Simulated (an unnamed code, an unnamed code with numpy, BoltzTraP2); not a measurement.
# Band extrema and thermoelectric coefficients of LuAlP2 (invented, CuAu-ordered zincblende type), part 2 of 2

Aim: where do the bands of LuAlP2 (invented, CuAu-ordered zincblende type) have their extrema, how heavy are electrons and holes, and what Seebeck coefficient follows?

unnamed code; DFT PBEsol, scalar-relativistic, plane waves, PAW.

So far, gap on the ground-state mesh (eV): step 2 (a first look on a coarse mesh) 1.06; step 3 (relaxing cell and atoms, k-mesh 6×6×4) 0.899; step 4 (relaxing cell and atoms, k-mesh 8×8×6, smearing width 0.02 eV) 0.836; step 7 (k-mesh 8×8×6, smearing width 0.01 eV, other band count) 0.836.

## 8. Transport from the interpolated bands

Boltzmann transport with one relaxation time: doping only moves the chemical potential, and τ drops out of the Seebeck and Hall coefficients.

This step: DFT PBEsol, scalar-relativistic, plane waves, PAW (unnamed code with numpy post-processing).

This step gave:

```
hole density-of-states mass at 300 K     : 2.27 m_e, all valleys
electron density-of-states mass at 300 K : 0.488 m_e, all valleys; rough where light
gap used                                 : 0.8359 eV
```

Rigid bands, constant relaxation time; rows that the mesh does not resolve are left out; y agrees with x. Transport, by row, the first 40 of 48 rows:

```csv
T (K),"doping (cm^-3, + holes)",mu - E_VBM (eV),S x (uV/K),S z (uV/K),sigma/tau x (1/(Ω m s)),sigma/tau z (1/(Ω m s)),kappa_e/tau x (W/(m K s)),kappa_e/tau z (W/(m K s)),S² sigma/tau x (W/(m K² s)),S² sigma/tau z (W/(m K² s)),"R_H, B along z (cm³/C)",Lorenz number (1e-8 V²/K²),conductivity mass (m_e),minority/majority carriers,mean S with tau ~ 1/DOS (uV/K)
300,-1.00e21,1.349,-36.1,-25.8,4.28e19,5.32e19,3.13e14,3.76e14,5.59e10,3.55e10,-0.00435,2.41,0.609,1.90e-24,-7.4
300,-3.00e20,1.132,-50.9,-30.5,1.16e19,2.42e19,9.01e13,1.74e14,3.01e10,2.26e10,-0.0213,2.49,0.534,2.70e-20,-0.3
300,-1.00e20,0.9851,-73.8,-63.8,3.81e18,1.01e19,2.63e13,6.63e13,2.08e10,4.09e10,-0.063,2.24,0.478,2.40e-17,-41.9
300,-3.00e19,0.8971,-138.1,-130.1,1.13e18,3.28e18,7.22e12,1.97e13,2.16e10,5.55e10,-0.209,2.05,0.457,2.40e-15,-96.4
300,-1.00e19,0.85,-215.4,-208.6,3.79e17,1.13e18,2.30e12,6.41e12,1.76e10,4.91e10,-0.628,1.95,0.448,4.50e-14,-166.6
300,-3.00e18,0.8119,-312,-305.5,1.14e17,3.44e17,6.76e11,1.90e12,1.11e10,3.21e10,-2.1,1.89,0.443,6.60e-13,-259.7
300,-1.00e18,0.7814,-404.4,-398.1,3.82e16,1.15e17,2.24e11,6.29e11,6.25e9,1.82e10,-6.29,1.87,0.441,6.40e-12,-351
300,-1.00e17,0.721,-601.8,-595.5,3.82e15,1.15e16,2.23e10,6.28e10,1.39e9,4.09e9,-62.9,1.87,0.441,6.60e-10,-547.9
300,1.00e17,0.1746,798.6,796.6,1.59e15,3.17e15,9.04e9,1.79e10,1.02e9,2.01e9,127,1.89,1.33,6.70e-10,748.7
300,1.00e18,0.115,600.2,598.2,1.59e16,3.17e16,9.04e10,1.79e11,5.74e9,1.13e10,12.7,1.89,1.33,6.60e-12,550.4
300,3.00e18,0.0864,505.7,503.8,4.78e16,9.50e16,2.72e11,5.38e11,1.22e10,2.41e10,4.24,1.89,1.33,7.30e-13,456
300,1.00e19,0.0546,402.6,400.6,1.59e17,3.16e17,9.09e11,1.80e12,2.58e10,5.08e10,1.27,1.9,1.33,6.40e-14,353.2
300,3.00e19,0.0241,309.7,307.8,4.78e17,9.48e17,2.76e12,5.46e12,4.58e10,8.98e10,0.422,1.92,1.33,6.60e-15,261
300,1.00e20,-0.0142,212,210.4,1.59e18,3.14e18,9.52e12,1.88e13,7.13e10,1.39e11,0.125,2,1.34,4.50e-16,165.3
300,3.00e20,-0.0619,134.4,133.2,4.70e18,9.23e18,3.05e13,6.01e13,8.50e10,1.64e11,0.0405,2.17,1.36,2.40e-17,90.7
300,1.00e21,-0.1477,77.2,79.2,1.52e19,2.94e19,1.08e14,2.16e14,9.03e10,1.85e11,0.0108,2.41,1.41,2.60e-19,29.8
600,-1.00e21,1.337,-70.2,-47.1,4.25e19,5.20e19,6.24e14,7.73e14,2.09e11,1.15e11,-0.00453,2.46,0.617,1.60e-12,-11.9
600,-3.00e20,1.116,-101.2,-66.8,1.19e19,2.30e19,1.88e14,3.18e14,1.22e11,1.03e11,-0.0201,2.47,0.542,3.80e-10,-21.1
600,-1.00e20,0.9682,-142.5,-118.2,3.84e18,9.42e18,5.64e13,1.13e14,7.79e10,1.32e11,-0.0626,2.2,0.494,2.00e-8,-79.1
600,-3.00e19,0.8641,-223.3,-203.5,1.14e18,3.05e18,1.54e13,3.33e13,5.70e10,1.26e11,-0.209,2,0.475,4.90e-7,-161.3
600,-1.00e19,0.7942,-310.5,-292.1,3.81e17,1.04e18,4.97e12,1.10e13,3.67e10,8.88e10,-0.627,1.93,0.469,5.70e-6,-247.2
600,-3.00e18,0.7273,-411.4,-393.5,1.14e17,3.15e17,1.48e12,3.29e12,1.93e10,4.88e10,-2.09,1.92,0.467,6.90e-5,-347.5
600,-1.00e18,0.6692,-504.8,-487.2,3.81e16,1.05e17,5.09e11,1.13e12,9.71e9,2.50e10,-6.27,1.97,0.466,6.40e-4,-441
600,-1.00e17,0.5525,-657.7,-651.8,4.13e15,1.14e16,2.34e11,4.70e11,1.79e9,4.82e9,-55.6,7.98,-,0.057,-630.9
600,1.00e17,0.4047,663.2,587.2,1.82e15,3.77e15,4.34e11,1.11e12,8.02e8,1.30e9,68,44.3,-,0.057,-274.7
600,1.00e18,0.2886,700.9,699.2,1.50e16,2.96e16,2.30e11,4.89e11,7.39e9,1.45e10,11.7,2.65,1.42,6.40e-4,600.3
600,3.00e18,0.2317,609.1,608.4,4.50e16,8.86e16,5.55e11,1.10e12,1.67e10,3.28e10,3.93,2.06,1.42,7.10e-5,536.2
600,1.00e19,0.169,505.9,505.4,1.50e17,2.95e17,1.80e12,3.54e12,3.84e10,7.54e10,1.18,2,1.42,6.40e-6,436.2
600,3.00e19,0.1109,412.1,411.7,4.49e17,8.84e17,5.39e12,1.06e13,7.63e10,1.50e11,0.392,2,1.42,6.90e-7,342.7
600,1.00e20,0.0444,311.4,311.1,1.49e18,2.93e18,1.80e13,3.53e13,1.44e11,2.83e11,0.117,2.01,1.43,5.70e-8,241.6
600,3.00e20,-0.024,224.9,224.9,4.40e18,8.63e18,5.40e13,1.06e14,2.22e11,4.37e11,0.038,2.04,1.46,5.10e-9,154
600,1.00e21,-0.1193,145.3,145.7,1.38e19,2.72e19,1.72e14,3.30e14,2.91e11,5.76e11,0.0107,2.05,1.54,2.40e-10,69.3
900,-1.00e21,1.318,-102.8,-72.4,4.20e19,5.09e19,9.32e14,1.16e15,4.43e11,2.67e11,-0.00466,2.49,0.627,2.40e-8,-17.8
900,-3.00e20,1.09,-148.6,-103.6,1.21e19,2.15e19,2.90e14,4.37e14,2.67e11,2.31e11,-0.0188,2.48,0.555,1.50e-6,-45.8
900,-1.00e20,0.9354,-205.6,-165.1,3.91e18,8.56e18,9.36e13,1.53e14,1.65e11,2.33e11,-0.0602,2.31,0.516,3.40e-5,-113
900,-3.00e19,0.8109,-292.2,-255.6,1.16e18,2.76e18,2.73e13,4.63e13,9.93e10,1.80e11,-0.203,2.2,0.499,5.60e-4,-204.5
900,-1.00e19,0.7165,-378.9,-344.1,3.89e17,9.44e17,1.02e13,1.76e13,5.59e10,1.12e11,-0.606,2.45,0.493,0.0056,-294.4
900,-3.00e18,0.624,-451.8,-422.7,1.26e17,3.06e17,6.98e12,1.26e13,2.56e10,5.46e10,-1.83,5.31,-,0.059,-390.1
900,-1.00e18,0.5606,-421.2,-412.5,6.05e16,1.46e17,1.00e13,1.88e13,1.07e10,2.48e10,-3.33,16.2,-,0.3,-451.3
900,-1.00e17,0.5184,-276.8,-300.4,4.15e16,9.71e16,1.36e13,2.63e13,3.18e9,8.76e9,-3.57,33,-,0.88,-479.2
```

Mean of the diagonal. Table of Seebeck coefficient by p-type doping:

```
p-type doping (cm^-3)  300 K (μV/K)  600 K (μV/K)  900 K (μV/K)
               1.0e17           798           638          -232
               1.0e18           600           700          64.6
               3.0e18           505           609           447
               1.0e19           402           506           544
               3.0e19           309           412           473
               1.0e20           212           311           374
               3.0e20           134           225           283
               1.0e21          77.8           145           192
```

The density of states has structure finer than the step of the table below, so its rows give means over 0.1 eV, whole bins alone (the curve runs from -1.5 to 2.32 eV). Peaks (eV: height): -1.20: 5.89, -0.74: 8.1, -0.34: 7.91, 2.22: 5.75.

The density of states by energy, zero at the valence-band maximum; means over each step:

```
energy (eV)  density of states (states/eV/cell)
       -1.4                                4.10
       -1.3                                5.22
       -1.2                                5.38
       -1.1                                3.83
       -1.0                                3.01
       -0.9                                2.96
       -0.8                                3.59
       -0.7                                3.74
       -0.6                                2.05
       -0.5                                4.75
       -0.4                                6.51
       -0.3                                4.32
       -0.2                                1.52
       -0.1                               0.743
        0.0                               0.172
        0.1                                   0
        0.2                                   0
        0.3                                   0
        0.4                                   0
        0.5                                   0
        0.6                                   0
        0.7                                   0
        0.8                             0.00365
        0.9                              0.0582
        1.0                               0.103
        1.1                               0.149
        1.2                               0.260
        1.3                               0.378
        1.4                               0.554
        1.5                               0.717
        1.6                               0.997
        1.7                                1.45
        1.8                                1.98
        1.9                                2.59
        2.0                                3.39
        2.1                                3.85
        2.2                                5.05
```

The hot, lightly doped rows show conduction by both carriers. Its onset is set by the gap, which a semilocal level does not get right.

Settings: bands on 14×14×10 points, 1391 star functions (5 a point), sums on 81×81×55; no shift of the gap.

The thermal density-of-states mass of electrons, 0.49 mₑ, agrees with 0.49 mₑ from the curvature and the valley count.

## 9. BoltzTraP2

BoltzTraP2 reads the same dense bands, as an independent check.

This step: DFT PBEsol, scalar-relativistic, plane waves, PAW; rigid bands, constant relaxation time (BoltzTraP2 26.3.1).

Started as:

```sh
> btp2 -vv -n 2 interpolate -m 5 -e -0.1 -E 0.1 boltztrap.boltztrap
> btp2 -vv -n 2 integrate interpolation.bt2 200:900:200
```

Wall time 4.2 s (2 threads of Intel Xeon Platinum 8488C (Sapphire Rapids), shared host); peak memory 0.59 GiB; 4.6 s of CPU time.

Resolved: 1.6 or more steps of the interpolation mesh to the thermal or Fermi wavevector, and some 400 points in the thermal shell; interpolated between the rows of .condtens and .halltens to the stated doping; y agrees with x. Transport, by row, the first 40 of 48 rows:

| T (K) | doping (cm^-3, + holes) | mu - E_VBM (eV) | S x (uV/K) | S z (uV/K) | sigma/tau x (1/(Ω m s)) | sigma/tau z (1/(Ω m s)) | kappa_e/tau x (W/(m K s)) | kappa_e/tau z (W/(m K s)) | R_H xyz, B along z (cm³/C) | resolved by the mesh |
| --- | --- | --- | --- | --- | --- | --- | --- | --- | --- | --- |
| 200 | -1.00e21 | 1.349 | -7.5 | -15.6 | 4.17e19 | 3.14e19 | 2.05e14 | 2.75e14 | -0.00502 | no |
| 200 | -3.00e20 | 1.135 | -49.5 | 19.8 | 1.13e19 | 2.74e19 | 5.72e13 | 1.05e14 | -0.0218 | no |
| 200 | -1.00e20 | 0.9866 | -45.3 | -12.7 | 3.79e18 | 1.13e19 | 1.80e13 | 3.99e13 | -0.0631 | no |
| 200 | -3.00e19 | 0.9023 | -100.4 | -89.9 | 1.11e18 | 2.82e18 | 4.82e12 | 1.75e13 | -0.213 | no |
| 200 | -1.00e19 | 0.8607 | -165.3 | -138.1 | 3.63e17 | 1.30e18 | 1.58e12 | 4.26e12 | -0.658 | no |
| 200 | -1.00e18 | 0.8104 | -341.1 | -356.6 | 3.92e16 | 1.26e17 | 1.54e11 | 2.88e11 | -6.23 | no |
| 200 | 1.00e18 | 0.0666 | 550.8 | 543.4 | 1.53e16 | 3.12e16 | 5.69e10 | 1.18e11 | 13.1 | yes |
| 200 | 1.00e19 | 0.0257 | 353.2 | 346.7 | 1.54e17 | 3.12e17 | 5.80e11 | 1.19e12 | 1.31 | yes |
| 200 | 3.00e19 | 0.004 | 260.8 | 255.6 | 4.66e17 | 9.37e17 | 1.79e12 | 3.64e12 | 0.436 | yes |
| 200 | 1.00e20 | -0.0259 | 166.9 | 163.7 | 1.58e18 | 3.12e18 | 6.36e12 | 1.27e13 | 0.129 | no |
| 200 | 3.00e20 | -0.0683 | 93 | 95.3 | 4.81e18 | 9.26e18 | 2.08e13 | 4.13e13 | 0.0415 | no |
| 200 | 1.00e21 | -0.1525 | 50.5 | 52.8 | 1.55e19 | 2.98e19 | 7.35e13 | 1.46e14 | 0.0109 | yes |
| 400 | -1.00e21 | 1.345 | -44.6 | -31.1 | 4.22e19 | 4.61e19 | 4.27e14 | 6.06e14 | -0.00453 | yes |
| 400 | -3.00e20 | 1.128 | -69.6 | -30.2 | 1.17e19 | 2.45e19 | 1.22e14 | 2.21e14 | -0.0209 | no |
| 400 | -1.00e20 | 0.9811 | -97.1 | -74.9 | 3.82e18 | 9.83e18 | 3.51e13 | 8.49e13 | -0.0629 | no |
| 400 | -3.00e19 | 0.8882 | -171.1 | -159.8 | 1.12e18 | 3.16e18 | 9.51e12 | 2.50e13 | -0.212 | no |
| 400 | -1.00e19 | 0.8336 | -253.3 | -236.6 | 3.72e17 | 1.11e18 | 3.07e12 | 8.49e12 | -0.64 | no |
| 400 | -1.00e18 | 0.7465 | -444.4 | -429.8 | 3.75e16 | 1.14e17 | 3.03e11 | 8.10e11 | -6.39 | no |
| 400 | 1.00e18 | 0.1691 | 642 | 640 | 1.56e16 | 3.08e16 | 1.22e11 | 2.46e11 | 12.4 | yes |
| 400 | 1.00e19 | 0.0889 | 444.1 | 442.3 | 1.56e17 | 3.08e17 | 1.23e12 | 2.47e12 | 1.24 | yes |
| 400 | 3.00e19 | 0.0492 | 350.6 | 349.1 | 4.69e17 | 9.23e17 | 3.72e12 | 7.46e12 | 0.412 | yes |
| 400 | 1.00e20 | 0.0016 | 251.1 | 250.3 | 1.56e18 | 3.07e18 | 1.27e13 | 2.54e13 | 0.122 | yes |
| 400 | 3.00e20 | -0.0527 | 168.5 | 168.9 | 4.66e18 | 9.10e18 | 4.00e13 | 7.92e13 | 0.0396 | yes |
| 400 | 1.00e21 | -0.1408 | 101.5 | 103.9 | 1.49e19 | 2.92e19 | 1.37e14 | 2.72e14 | 0.0107 | yes |
| 600 | -1.00e21 | 1.337 | -69.5 | -46.2 | 4.24e19 | 5.07e19 | 6.27e14 | 8.15e14 | -0.00456 | yes |
| 600 | -3.00e20 | 1.116 | -101.6 | -65.3 | 1.19e19 | 2.31e19 | 1.89e14 | 3.18e14 | -0.02 | yes |
| 600 | -1.00e20 | 0.9683 | -142.3 | -117.2 | 3.85e18 | 9.33e18 | 5.63e13 | 1.15e14 | -0.0625 | no |
| 600 | -3.00e19 | 0.8639 | -223.9 | -202.5 | 1.14e18 | 3.03e18 | 1.53e13 | 3.35e13 | -0.21 | yes |
| 600 | -1.00e19 | 0.7938 | -311.1 | -289.6 | 3.78e17 | 1.04e18 | 4.95e12 | 1.12e13 | -0.633 | yes |
| 600 | -1.00e18 | 0.6686 | -505.2 | -484.1 | 3.78e16 | 1.06e17 | 5.05e11 | 1.15e12 | -6.33 | yes |
| 600 | 1.00e18 | 0.2886 | 701.3 | 699.7 | 1.50e16 | 2.95e16 | 2.28e11 | 4.87e11 | 11.7 | yes |
| 600 | 1.00e19 | 0.169 | 506.3 | 506 | 1.50e17 | 2.94e17 | 1.79e12 | 3.53e12 | 1.18 | yes |
| 600 | 3.00e19 | 0.1109 | 412.4 | 412.2 | 4.48e17 | 8.81e17 | 5.37e12 | 1.06e13 | 0.392 | yes |
| 600 | 1.00e20 | 0.0444 | 311.5 | 311.6 | 1.49e18 | 2.92e18 | 1.80e13 | 3.52e13 | 0.117 | yes |
| 600 | 3.00e20 | -0.0241 | 224.8 | 225.3 | 4.40e18 | 8.64e18 | 5.40e13 | 1.05e14 | 0.0381 | yes |
| 600 | 1.00e21 | -0.1194 | 145.1 | 145.5 | 1.38e19 | 2.72e19 | 1.72e14 | 3.29e14 | 0.0107 | yes |
| 800 | -1.00e21 | 1.325 | -91.9 | -63.2 | 4.22e19 | 5.11e19 | 8.32e14 | 1.04e15 | -0.00464 | yes |
| 800 | -3.00e20 | 1.1 | -133.4 | -91.8 | 1.20e19 | 2.21e19 | 2.57e14 | 3.98e14 | -0.0192 | yes |
| 800 | -1.00e20 | 0.9482 | -185.4 | -150.2 | 3.89e18 | 8.80e18 | 8.09e13 | 1.41e14 | -0.0611 | no |
| 800 | -3.00e19 | 0.8306 | -270.7 | -238.8 | 1.15e18 | 2.85e18 | 2.28e13 | 4.21e13 | -0.207 | yes |

Where its mesh resolves the carriers it lies within 1 µV/K of the own sums, in the mean over directions.

## 10. Transport again, with the gap or the interpolation changed

Another number of star functions tests whether the interpolation has settled.

This step: DFT PBEsol, scalar-relativistic, plane waves, PAW (unnamed code with numpy post-processing).

This step gave:

```
electron density-of-states mass at 300 K : 0.485 m_e, all valleys; rough where light
```

Mean of the diagonal. Seebeck coefficient against n-type doping:

```csv
n-type doping (cm^-3),300 K (μV/K),600 K (μV/K),900 K (μV/K)
1.0e17,-600,-656,-285
1.0e18,-403,-499,-418
3.0e18,-310,-406,-442
1.0e19,-214,-304,-367
3.0e19,-136,-217,-280
1.0e20,-70.5,-134,-192
3.0e20,-44.4,-89.7,-134
1.0e21,-32,-62.5,-92.7
```

Mean of the diagonal. Table of Seebeck coefficient by p-type doping:

| p-type doping (cm^-3) | 300 K (μV/K) | 600 K (μV/K) | 900 K (μV/K) |
| --- | --- | --- | --- |
| 1.0e17 | 798 | 638 | -232 |
| 1.0e18 | 599 | 700 | 64.5 |
| 3.0e18 | 505 | 609 | 447 |
| 1.0e19 | 402 | 506 | 544 |
| 3.0e19 | 309 | 412 | 473 |
| 1.0e20 | 211 | 311 | 374 |
| 3.0e20 | 134 | 225 | 283 |
| 1.0e21 | 77.8 | 145 | 192 |

The hot, lightly doped rows show conduction by both carriers. Its onset is set by the gap, which a semilocal level does not get right.

Settings: bands on 14×14×10 points, 3168 star functions (12 a point), sums on 112×112×72; no shift of the gap.

For p-type 1e18 cm⁻³ at 900 K the Seebeck coefficient goes from 65 to 64 µV/K.

## 11. Summary of results

```json
{"gap": "0.836 eV, indirect", "valence-band maximum": "Z", "conduction-band minimum": "M", "electron masses (mₑ)": "0.227, 0.727, 0.727", "hole masses along [100], from the top branch down (mₑ)": "3.84, 0.42", "hole masses along [001], from the top branch down (mₑ)": "0.845, 0.845", "Seebeck coefficient at 300 K, n-type 1e19 cm⁻³ (x, y, z)": "-215, -215, -209 µV/K", "Seebeck coefficient at 300 K, p-type 1e19 cm⁻³ (x, y, z)": "403, 403, 401 µV/K"}
```

What this shows: LuAlP2 (invented, CuAu-ordered zincblende type) has an indirect gap of 0.84 eV at this level, from Z to M, with conductivity masses of 0.42 mₑ (from the curvature) for electrons and 1.3 mₑ (thermal average) for holes. The conduction valley is strongly anisotropic: its heaviest mass is 3.2 times its lightest. The valence top is 2-fold degenerate, so holes have several branches whose masses depend on direction. At 1e20 cm⁻³ and 300 K the power factor over τ is larger for holes, by a factor of 3.4; equal relaxation times are assumed, which favours heavy bands. At low doping and high temperature, carriers excited across this gap cut the Seebeck coefficient and raise the Lorenz number. BoltzTraP2 and the finer own interpolation differ by 0 µV/K in the median over 11 shared points, 1 at most. Between 1e17 and 1e18 cm⁻³ the Seebeck coefficient of holes falls by 198 µV/K, the (k/e) ln 10 = 198 µV/K a decade of a non-degenerate gas. The Lorenz number goes from 1.89 there (1.86 for one parabolic band at constant τ) to 2.41 at 1e21 cm⁻³, near the degenerate limit of 2.44, in 1e-8 V²/K². Semilocal functionals usually give gaps that are too small, and light masses that are too light along with them. Spin–orbit coupling is left out, which can shift and split bands of the heavier elements. The structure was built on a prototype and is not known to exist; its stability against other structures was not tested.

[Launcher and loader lines and one remark on files are left out of these logs.]

[Logs are printed without paths, hosts, clocks, repeated set-up lines and the standing remarks that a program may print on its own settings, such as how far it seeks lower states.]

[Hosts, paths, dates, database ids (printed as entryN), source tags and the programs' standing remarks are cut or masked in the printed files.]
